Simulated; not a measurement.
# 1 ML Ni on Au(001), 2 substrate layers: parallel and opposed starts

Wanted: the moments of 1 ML Ni on Au(001), 2 substrate layers and the energy of each order that was tried.

Calculated with an electronic-structure code; PBE; plane-wave spin-polarised DFT, collinear, PAW, self-consistent single point; PAW set soft_1.

**1. The starting structure**

The cell holds 3 atoms: 2 Au and 1 Ni. Its edges and angles: a = 2.878 Å, b = 2.878 Å, c = 17.777 Å, α = 90.0°, β = 90.0°, γ = 90.0°. pseudomorphic film on the measured substrate lattice, hard-sphere layer spacings, unrelaxed, 14 A of vacuum. Vacuum lies along c.

**2. Order 1, typed as ferro +**

The first start has every moment pointing the same way.

The input, input.yaml:

```yaml
crystal:
  lattice:
    - [2.877925, 0.0, 0.0]
    - [0.0, 2.877925, 0.0]
    - [0.0, 0.0, 17.777301]
  atoms:
    - { symbol: Au, position: [0.0, 0.0, 0.393761] }
    - { symbol: Au, position: [0.5, 0.5, 0.508232] }
    - { symbol: Ni, position: [0.0, 0.0, 0.606239], spin: 1.0 }
magnetization:
  spin_polarized: true
kpoints:
  mp_grid: { grid: [16, 16, 1] }
hamiltonian:
  xc: pbe
  pseudopotentials: { kind: paw, paw: { folder: soft_1 } }
scf:
  occupations: { method: fermi_dirac, width: 0.1 }
  lower_state_search: "off"
checkpoint:
  write: ground.run
  compress: false
  write_wavefunctions: false
  write_every: 100000
```

On the command line:

```bash
dft run input.yaml --threads 4 --pin off --max-ram 8192MiB --backend cpu --events-out ev --progress --plain --runs-dir out
```

Numbers of over 12 decimals in the logs are rounded to 6 here.

The program printed:

```text
Engine: dft, aarch64-unknown-linux-gnu
Pseudopotentials: kind: paw
Pseudopotential: Au, paw, valence charge 19, recommended cutoff 420 eV (normal), soft_1/Au.paw
Pseudopotential: Ni, paw, valence charge 18, recommended cutoff 420 eV (normal), soft_1/Ni.paw
Functional definition: PBE
  parameter kappa = 0.804
  parameter beta = 0.066725
  exchange = pbe_x(kappa = kappa, mu = beta*pi^2/3)
  correlation = pbe_c(beta = beta)
Crystal: 3 atoms, lattice volume = 147.240 Å³
Basis set: ecut = 420 eV, 2879 PW (Γ)
Bands: 35, of which v1, the nominal top of the filled ones, is band 28 counted from 1 (27 counted from 0)
Symmetry: 8 space group operations
Space group: P4mm (ITA 99), of the structure as read, at distance tolerance 5.3e-5 Å
Magnetic group: BNS 99.163 (UNI 823), of the structure as read, at distance tolerance 5.3e-5 Å
k-points: 45 of 256
Non-local potential: Au, projectors of the file, l = 0: 3, l = 1: 2, l = 2: 2, l = 3: 1
Non-local potential: Ni, projectors of the file, l = 0: 3, l = 1: 2, l = 2: 3, l = 3: 1
PAW form: soft (Blöchl's): semilocal exchange-correlation on the pseudo side does not see the compensation charge
PAW one-centre angular grid: Au, 590 points (default); XC on 64 Gauss nodes
PAW one-centre angular grid: Ni, 590 points (default); XC on 64 Gauss nodes
Initial density: superposition of atomic densities (neutral atoms: chi_scale 0, normalization atom)
Starting moments: Σ|m| = 1 μB on 1 of 3 sites
Initial wavefunctions: pseudopotential atomic-orbital guess
Functional: x = pbe(κ = 0.804, μ = 0.219515), c = pbe(β = 0.066725)
SCF iter   1: F=—  HF=-32145.093522 eV  |F-HF|=—  |Δ(HF+E_count)|=         —  Δρ=1.08e-1 (↑4.43e-2 ↓1.08e-1)  dr2=5.31e1  dr2_m=1.71e0  M=0.033 μB ∫|m|=0.102 μB  β_m=0.30  ethr=3.10e-3  ⟨swp⟩=8.3  Hψ=14568  notcnv=0
preconditioner: auto → LDOS  [metal: Δε(μ)=0.033 eV  Ē_g=8.370 eV  σ=0.100 eV  W_gap=0.08  n_scr=32 (ndim 8)  ℏωp=17.3 eV  f_vac=0.600  D(μ)=1.61/eV (n_scr^D=6)]
spin=Collinear: LDOS preconditioning applied to the charge; magnetization (m = ρ↑ − ρ↓) channel mixes plain (no charge-response kernel on spin).
SCF iter   2: F=—  HF=-32143.579842 eV  |F-HF|=—  |Δ(HF+E_count)|=    1.51e0  Δρ=1.35e-1 (↑7.09e-2 ↓1.35e-1)  dr2=5.27e1  dr2_m=1.45e0  M=1.576 μB ∫|m|=1.607 μB  β_m=1.00  ethr=3.10e-3  ⟨swp⟩=3.8  Hψ=7862  notcnv=0  defer=105
SCF iter   3: F=—  HF=-32140.462995 eV  |F-HF|=—  |Δ(HF+E_count)|=    3.12e0  Δρ=7.26e-2 (↑2.00e-2 ↓7.26e-2)  dr2=8.25e0  dr2_m=2.68e0  M=0.324 μB ∫|m|=0.432 μB  β_m=0.30  ethr=3.10e-3  ⟨swp⟩=3.2  Hψ=7800  notcnv=0  defer=35
SCF iter   4: F=—  HF=-32140.255498 eV  |F-HF|=—  |Δ(HF+E_count)|=   2.07e-1  Δρ=2.17e-2 (↑2.17e-2 ↓8.79e-3)  dr2=1.55e0  dr2_m=6.80e-2  M=0.946 μB ∫|m|=1.026 μB  β_m=0.30  ethr=3.10e-3  ⟨swp⟩=2.0  Hψ=4633  notcnv=0  defer=103
SCF iter   5: F=—  HF=-32140.254779 eV  |F-HF|=—  |Δ(HF+E_count)|=   7.19e-4  Δρ=1.48e-2 (↑1.13e-2 ↓1.48e-2)  dr2=4.80e-2  dr2_m=2.23e-1  M=0.724 μB ∫|m|=0.819 μB  β_m=0.30  ethr=2.77e-3  ⟨swp⟩=2.0  Hψ=4212  notcnv=0  defer=80
SCF iter   6: F=—  HF=-32140.286920 eV  |F-HF|=—  |Δ(HF+E_count)|=   3.21e-2  Δρ=8.59e-3 (↑8.59e-3 ↓7.13e-3)  dr2=1.25e-2  dr2_m=8.30e-2  M=0.748 μB ∫|m|=0.846 μB  β_m=0.30  ethr=8.57e-5  ⟨swp⟩=2.1  Hψ=4879  notcnv=0  defer=82
SCF iter   7: F=—  HF=-32140.304354 eV  |F-HF|=—  |Δ(HF+E_count)|=   1.74e-2  Δρ=7.05e-3 (↑7.05e-3 ↓3.18e-3)  dr2=3.05e-2  dr2_m=3.48e-2  M=0.755 μB ∫|m|=0.856 μB  β_m=1.00  ethr=2.23e-5  ⟨swp⟩=2.0  Hψ=3654  notcnv=0  defer=82
SCF iter   8: F=—  HF=-32140.319900 eV  |F-HF|=—  |Δ(HF+E_count)|=   1.55e-2  Δρ=3.06e-3 (↑1.08e-3 ↓3.06e-3)  dr2=7.73e-3  dr2_m=5.70e-3  M=0.693 μB ∫|m|=0.804 μB  β_m=0.30  ethr=2.23e-5  ⟨swp⟩=2.0  Hψ=5305  notcnv=0  defer=82
SCF iter   9: F=—  HF=-32140.320127 eV  |F-HF|=—  |Δ(HF+E_count)|=   2.27e-4  Δρ=1.81e-3 (↑9.38e-4 ↓1.81e-3)  dr2=1.59e-3  dr2_m=2.53e-3  M=0.696 μB ∫|m|=0.806 μB  β_m=1.00  ethr=1.38e-5  ⟨swp⟩=1.0  Hψ=3527  notcnv=0  defer=82
SCF iter  10: F=—  HF=-32140.320405 eV  |F-HF|=—  |Δ(HF+E_count)|=   2.79e-4  Δρ=2.71e-4 (↑1.21e-4 ↓2.71e-4)  dr2=2.49e-4  dr2_m=1.18e-5  M=0.693 μB ∫|m|=0.804 μB  β_m=0.30  ethr=2.83e-6  ⟨swp⟩=2.0  Hψ=3477  notcnv=0  defer=82
[...]
Mixer restart at iter 13: flushing history
spin-set hold released at iteration 13 (site moments contracting): the magnetisation degrees of freedom join the quasi-Newton model from the next iteration; the mixer history was flushed
SCF iter  14: F=—  HF=-32140.320670 eV  |F-HF|=—  |Δ(HF+E_count)|=   3.89e-5  Δρ=1.93e-4 (↑1.39e-4 ↓1.93e-4)  dr2=2.69e-6  dr2_m=3.63e-5  M=0.690 μB ∫|m|=0.800 μB  β_m=0.65  ethr=7.59e-9  ⟨swp⟩=2.0  Hψ=5391  notcnv=0  defer=82
SCF iter  15: F=—  HF=-32140.320737 eV  |F-HF|=—  |Δ(HF+E_count)|=   6.73e-5  Δρ=2.61e-4 (↑1.24e-4 ↓2.61e-4)  dr2=3.37e-5  dr2_m=4.83e-5  M=0.687 μB ∫|m|=0.797 μB  β_m=0.30  ethr=4.81e-9  ⟨swp⟩=2.7  Hψ=5624  notcnv=0  defer=82
SCF iter  16: F=—  HF=-32140.320758 eV  |F-HF|=—  |Δ(HF+E_count)|=   2.03e-5  Δρ=1.61e-4 (↑3.78e-5 ↓1.61e-4)  dr2=2.08e-5  dr2_m=1.30e-5  M=0.686 μB ∫|m|=0.795 μB  β_m=0.60  ethr=4.81e-9  ⟨swp⟩=2.1  Hψ=5468  notcnv=0  defer=82
SCF iter  17: F=—  HF=-32140.320792 eV  |F-HF|=—  |Δ(HF+E_count)|=   3.45e-5  Δρ=6.30e-5 (↑3.70e-5 ↓6.30e-5)  dr2=2.92e-6  dr2_m=2.65e-6  M=0.684 μB ∫|m|=0.792 μB  β_m=0.80  ethr=4.81e-9  ⟨swp⟩=2.9  Hψ=5775  notcnv=0  defer=82
SCF iter  18: F=—  HF=-32140.320804 eV  |F-HF|=—  |Δ(HF+E_count)|=   1.22e-5  Δρ=4.63e-5 (↑3.49e-5 ↓4.63e-5)  dr2=4.46e-6  dr2_m=4.78e-7  M=0.684 μB ∫|m|=0.792 μB  β_m=0.86  ethr=4.81e-9  ⟨swp⟩=2.0  Hψ=5412  notcnv=0  defer=82
SCF iter  19: F=—  HF=-32140.320807 eV  |F-HF|=—  |Δ(HF+E_count)|=   2.70e-6  Δρ=5.05e-5 (↑1.03e-5 ↓5.05e-5)  dr2=2.47e-6  dr2_m=6.67e-7  M=0.684 μB ∫|m|=0.793 μB  β_m=0.93  ethr=4.81e-9  ⟨swp⟩=2.0  Hψ=5435  notcnv=0  defer=82
SCF iter  20: F=—  HF=-32140.320808 eV  |F-HF|=—  |Δ(HF+E_count)|=   8.18e-7  Δρ=4.96e-5 (↑1.91e-5 ↓4.96e-5)  dr2=4.69e-6  dr2_m=3.36e-7  M=0.684 μB ∫|m|=0.793 μB  β_m=0.66  ethr=4.41e-9  ⟨swp⟩=2.0  Hψ=5231  notcnv=0  defer=82
SCF iter  21: F=—  HF=-32140.320808 eV  |F-HF|=—  |Δ(HF+E_count)|=   2.85e-7  Δρ=9.10e-6 (↑3.94e-6 ↓9.10e-6)  dr2=1.87e-7  dr2_m=9.83e-9  M=0.684 μB ∫|m|=0.792 μB  β_m=0.56  ethr=4.41e-9  ⟨swp⟩=2.1  Hψ=3842  notcnv=0  defer=82
SCF iter  22: F=-32140.320808 eV  HF=-32140.320808 eV  |F-HF|=3.35e-10  |Δ(HF+E_count)|=   1.68e-8  Δρ=1.99e-6 (↑5.52e-7 ↓1.99e-6)  dr2=2.95e-9  dr2_m=1.79e-9  M=0.684 μB ∫|m|=0.792 μB  ethr=1.79e-10  ⟨swp⟩=3.0  Hψ=6717  notcnv=0
SCF 1 converged in 22 iterations: F = -32140.320808 eV  dr2 = 2.95e-9
  greatest PAW one-centre occupation: 1.001 electrons in one spin orbital (limit 2), on the Ni atom at site 2 (counted from 0), in its partial waves of l = 1
SCF converged after 22 iterations
Magnetization: 0.6838 μB (28.3419 up, 27.6581 down)
Absolute magnetization: 0.7931 μB (∫|ρ↑−ρ↓|, with the PAW one-centre terms)
Spin contamination: 0.0311 ħ² per cell (⟨S²⟩ above its minimum at these occupations)
Per-site moments (μB) at R_I (Å): [(-0.00571226, 1.187140), (0.019615, 1.105072), (0.707990, 1.105072)]
Free energy (F): -32140.320808 eV
Harris-Foulkes:  -32140.320808 eV  (|F-HF|=3.35e-10)
Internal energy: -32140.183740 eV  (E = F + TS)
E sigma→0 (E₀):  -32140.252274 eV
Entropy (-TS):   -0.137068 eV (-45.689 meV/atom)
Fermi energy:    2.713284 eV
--- Per-component energies (eV) ---
  E_band       = -1628.305388
  E_kinetic    = 1491.661414
  E_local      = -55460.617536  (includes V_loc(G=0)·N_el)
  E_nonlocal   = 83.249291
  E_hartree    = 27161.397615
  E_xc         = -539.338075
  E_vxc        = -662.814786  (∫ρ·V_xc dr)
  E_paw        = -21126.070788  (= ΣΔE_a)
  E_vpaw       = -1402.581311  (= ΣTr[D̂ρ^β])
  E_aug_tail   = 0.004127  (compensation charges beyond the density's cutoff)
  E_ewald      = 16249.530210
  E_smearing   = -0.137068  (= −TS)
  E_closure    = -0.000000  (closes the sum)
  Σ components = -32140.320808   (vs F -32140.320808, Δ=0.00e0)
```

It took 17 s on 4 threads of Arm Neoverse V2, shared host; peak memory 0.59 GiB.

Reading the cycles: dr2 is the Hartree energy of the density residual (eV), the measure of convergence; HF is the Harris–Foulkes estimate of the energy, which meets the free energy F at convergence.

Site moment by atom:

| atom | site moment (μB) |
| --- | --- |
| Au1 | -0.006 |
| Au2 | 0.020 |
| Ni3 | 0.708 |

The run ends ferromagnetic, with moments up to 0.708 μB.

**3. Start 2: antiferro q=(1/2,1/2,0) +−**

Wavevectors q are in fractions of the reciprocal vectors of the first cell as typed.

Opposed moments come next; the k mesh has the same density, so that energies compare.

The cell is doubled to 6 atoms to hold this order.

input.yaml, the sections that differ from step 2:

```yaml
crystal:
  lattice:
    - [5.75585, 0.0, 0.0]
    - [2.877925, 2.877925, 0.0]
    - [0.0, 0.0, 17.777301]
  atoms:
    - { symbol: Au, position: [0.0, 0.0, 0.393761] }
    - { symbol: Au, position: [0.5, 0.0, 0.393761] }
    - { symbol: Au, position: [0.0, 0.5, 0.508232] }
    - { symbol: Au, position: [0.5, 0.5, 0.508232] }
    - { symbol: Ni, position: [0.0, 0.0, 0.606239], spin: 1.0 }
    - { symbol: Ni, position: [0.5, 0.0, 0.606239], spin: -1.0 }
kpoints:
  mp_grid: { grid: [8, 16, 1] }
# magnetization, hamiltonian, scf, checkpoint: as in step 2
```

The program printed:

```text
[...]
Crystal: 6 atoms, lattice volume = 294.479 Å³
Basis set: ecut = 420 eV, 5811 PW (Γ)
Bands: 69, of which v1, the nominal top of the filled ones, is band 56 counted from 1 (55 counted from 0)
[... 1 set-up line as in the run before ...]
[...]
k-points: 25 of 128
[...]
Starting moments: Σ|m| = 2 μB on 2 of 6 sites
Starting magnetic order: antiferromagnet; a translation exchanges its spin sublattices: spin-degenerate at every k-point
[...]
SCF iter   1: F=—  HF=-64290.188868 eV  |F-HF|=—  |Δ(HF+E_count)|=         —  Δρ=8.22e-2 (↑8.22e-2 ↓8.22e-2)  dr2=1.06e2  dr2_m=3.37e0  M=0.000 μB ∫|m|=0.179 μB  β_m=0.30  ethr=3.10e-3  ⟨swp⟩=7.2  Hψ=7221  notcnv=0  defer=33
[...]
SCF iter  24: F=-64280.575130 eV  HF=-64280.575130 eV  |F-HF|=1.46e-10  |Δ(HF+E_count)|=   1.18e-8  Δρ=2.75e-7 (↑2.75e-7 ↓2.75e-7)  dr2=3.38e-10  dr2_m=1.47e-10  M=0.000 μB ∫|m|=0.490 μB  ethr=4.27e-11  ⟨swp⟩=1.0  Hψ=4733  notcnv=0
SCF 1 converged in 24 iterations: F = -64280.575130 eV  dr2 = 3.38e-10
[...]
SCF converged after 24 iterations
Magnetization: 0.0000 μB (56.0000 up, 56.0000 down)
Absolute magnetization: 0.4899 μB (∫|ρ↑−ρ↓|, with the PAW one-centre terms)
[...]
Per-site moments (μB) at R_I (Å): [(0.0021473, 1.187140), (-0.0021473, 1.187140), (-4.647570144047179e-18, 1.105072), (5.233219523655675e-18, 1.105072), (0.218046, 1.105072), (-0.218046, 1.105072)]
Free energy (F): -64280.575130 eV
[...]
Internal energy: -64280.264503 eV  (E = F + TS)
E sigma→0 (E₀):  -64280.419817 eV
Entropy (-TS):   -0.310627 eV (-51.771 meV/atom)
Fermi energy:    2.673185 eV
[...]
```

The job ended after 23 s (4 threads; peak memory 1 GiB).

Site moment by atom:

| atom | site moment (μB) |
| --- | --- |
| Au1 | 0.002 |
| Au2 | -0.002 |
| Au3 | 0.000 |
| Au4 | 0.000 |
| Ni5 | 0.218 |
| Ni6 | -0.218 |

The run ends antiferromagnetic, with moments up to 0.218 μB, 11.1 meV an atom above the first run in free energy.

**4. Start 3: antiferro q=(0,1/2,0) +−**

A self-consistent run from these starting moments shows which magnetic state they lead to.

This order needs a doubled cell of 6 atoms.

This run holds the same structure in another cell (a 5.756 → 2.878 Å, b 4.070 → 5.756 Å, γ 45.0 → 90.0°).

input.yaml, the sections that differ from step 3:

```yaml
crystal:
  lattice:
    - [2.877925, 0.0, 0.0]
    - [0.0, 5.75585, 0.0]
    - [0.0, 0.0, 17.777301]
  atoms:
    - { symbol: Au, position: [0.0, 0.0, 0.393761] }
    - { symbol: Au, position: [0.0, 0.5, 0.393761] }
    - { symbol: Au, position: [0.5, 0.25, 0.508232] }
    - { symbol: Au, position: [0.5, 0.75, 0.508232] }
    - { symbol: Ni, position: [0.0, 0.0, 0.606239], spin: 1.0 }
    - { symbol: Ni, position: [0.0, 0.5, 0.606239], spin: -1.0 }
kpoints:
  mp_grid: { grid: [16, 8, 1] }
# magnetization, hamiltonian, scf, checkpoint: as in step 3
```

The program printed:

```text
[...]
Crystal: 6 atoms, lattice volume = 294.479 Å³
Basis set: ecut = 420 eV, 5785 PW (Γ)
Bands: 69, of which v1, the nominal top of the filled ones, is band 56 counted from 1 (55 counted from 0)
Symmetry: 4 space group operations
[...]
k-points: 45 of 128
[...]
Starting moments: Σ|m| = 2 μB on 2 of 6 sites
[...]
Per-site moments (μB) at R_I (Å): [(-0.00557935, 1.187140), (0.00557935, 1.187140), (3.545044252817537e-17, 1.105072), (-2.1011700669376856e-17, 1.105072), (0.606959, 1.105072), (-0.606959, 1.105072)]
Free energy (F): -64280.601850 eV
[...]
Internal energy: -64280.313319 eV  (E = F + TS)
E sigma→0 (E₀):  -64280.457585 eV
Entropy (-TS):   -0.288530 eV (-48.088 meV/atom)
Fermi energy:    2.698087 eV
[...]
[key lines of the parts left out:]
SCF converged after 20 iterations
Magnetization: 0.0000 μB (56.0000 up, 56.0000 down)
```

Run time: 32 s. Hardware: 4 threads; peak memory 1.3 GiB; 2.1 min of CPU time.

Site moment by atom:

| atom | site moment (μB) |
| --- | --- |
| Au1 | -0.006 |
| Au2 | 0.006 |
| Au3 | 0.000 |
| Au4 | 0.000 |
| Ni5 | 0.607 |
| Ni6 | -0.607 |

The run ends antiferromagnetic, with moments up to 0.607 μB, 6.63 meV an atom above the first run in free energy.

**5. Energies of the orders**

Lowest of the starts tried; no proof of the ground state. Ranking, by row:

| typed order | final state | order kept | energy over the lowest (meV an atom) | energy (meV a magnetic atom) | largest moment (μB) | net moment (μB a cell) | atoms |
| --- | --- | --- | --- | --- | --- | --- | --- |
| ferro + | ferromagnetic | yes | 0 | 0 | 0.708 | 0.684 | 3 |
| antiferro q=(0,1/2,0) +- | antiferromagnetic | yes | 6.628 | 19.88 | 0.607 | 0 | 6 |
| antiferro q=(1/2,1/2,0) +- | antiferromagnetic | yes | 11.08 | 33.24 | 0.218 | 0 | 6 |

**6. Check by the couplings**

Couplings from a run on the lowest state (constrained moments), the nearest shells, then any above a tenth of the largest J:

| pair | distance (Å) | mean J (meV) | range within the shell (meV) |
| --- | --- | --- | --- |
| Ni–Ni | 2.88 | 5.55 | 0 |
| Ni–Ni | 4.07 | -0.0518 | 0 |
| Ni–Ni | 5.76 | 0.0460 | 0 |
| Ni–Ni | 6.44 | -0.0250 | 0 |

With E = −Σ J e·e over ordered pairs, summed pair by pair out to 8.14 Å, the orders cost (meV a magnetic atom):

| typed order | self-consistent | from the couplings |
| --- | --- | --- |
| ferro + | 0.0 | 0.0 |
| antiferro q=(0,1/2,0) +- | 19.9 | 21.6 |
| antiferro q=(1/2,1/2,0) +- | 33.2 | 44.0 |

**7. Results**

```json
{"lowest state found": "ferromagnetic (typed ferro +)", "largest site moment in that state": "0.708 μB", "net moment a cell in that state": "0.68 μB", "next state": "antiferromagnetic, 19.9 meV a magnetic atom higher"}
```

**Reading.** Of the runs that finished, the ferromagnetic state from the start «ferro +» lies lowest, with moments up to 0.708 μB, 20 meV a magnetic atom below the next, an antiferromagnetic state. The couplings rank the orders as the self-consistent runs do; the largest miss is 10.8 meV, on an order at 33.2 meV. These are free energies at a smearing of 0.1 eV; extrapolated to zero width the step to the next state is 23.5 meV a magnetic atom.

**Limits.** Only free energies at a smearing of 0.1 eV are compared; with states at the Fermi level the differences shift at zero width. Only 3 distinct collinear end states were compared; further patterns, canted and longer-period orders are not in the ranking. The program's own search for lower states was off in the run that this rests on.

[Logs and program files are shortened in this print: banners, set-up blocks, solver, clock and traceback lines can be left out without a mark of their own.]

[Logs are printed without paths, hosts, clocks, repeated set-up lines and the standing remarks that a program may print on its own settings, such as how far it seeks lower states.]

[Hosts, paths, dates, database ids (printed as entryN), source tags and the programs' standing remarks are cut or masked in the printed files.]

[Where a cell is said to come from a database of computed structures, the database is the Materials Project.]
